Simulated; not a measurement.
## Structural relaxation of twisted Janus MoSSe bilayer, 87.80° (78 atoms)

The cell holds 78 atoms: 26 Mo, 26 S and 26 Se. Cell: a = 11.610 Å, b = 11.610 Å, c = 21.660 Å, α = 90.0°, β = 90.0°, γ = 120.0°. It derives from MoSeS (Janus MoSSe). Janus MoSSe (a = 3.22 A) under Janus MoSSe (a = 3.22 A), bilayer, commensurate cell of 13 unit cells a layer, twist 87.80 deg; facing atoms 3.2 A apart; 12 A of vacuum; flat layers, displaced by a Gaussian of 0.01 A; then relaxed. Regions: layer 1, 39 atoms (13 Mo, 13 S and 13 Se); layer 2, 39 atoms (13 Mo, 13 S and 13 Se). Vacuum lies along c.

```
method                                           : Kohn-Sham DFT, PBE+D4, PAW (set soft_2, large core), plane waves
program                                          : unnamed code
settings of one run                              : cutoff 420 eV, 1×1×1 k-mesh, Gaussian occupations, smearing width 0.025 eV
cost                                             : 4 runs, 2 min in all on 4 threads of AMD EPYC 9R14 (Zen 4), shared host (the runs of this entry)
notes                                            : One k-point samples the zone, so gaps and level spacings can miss the band edges. The program’s warnings: datasets by core and xc potential rough in thin density. Only the Γ point is sampled, in a cell whose shortest periodic width is 10 Å.
energy change in the relaxation                  : -3.119 meV/atom
r.m.s. displacement                              : 0.043 Å
largest displacement                             : 0.066 Å
free energy per atom                             : -2813.2738 eV/atom
r.m.s. force component                           : 0.00972 eV/Å
spacing of highest filled and lowest empty level : 1.187 eV
wall time of the 3 DFT runs                      : 2 min
```

Relaxation lowers the energy by 3.12 meV/atom and moves atoms by 0.043 Å r.m.s.; the r.m.s. force component goes from 0.21 to 0.0097 eV/Å, and the gap from 1.15 to 1.19 eV. By the final cutoffs no bond was broken or made. First to last step the energy falls by 0.243 eV; the largest move, 0.07 Å, is that of S14.

[Logs are printed without paths, hosts, clocks, repeated set-up lines and the standing remarks that a program may print on its own settings, such as how far it seeks lower states.]

[Hosts, paths, dates, database ids (printed as entryN), source tags and the programs' standing remarks are cut or masked in the printed files.]
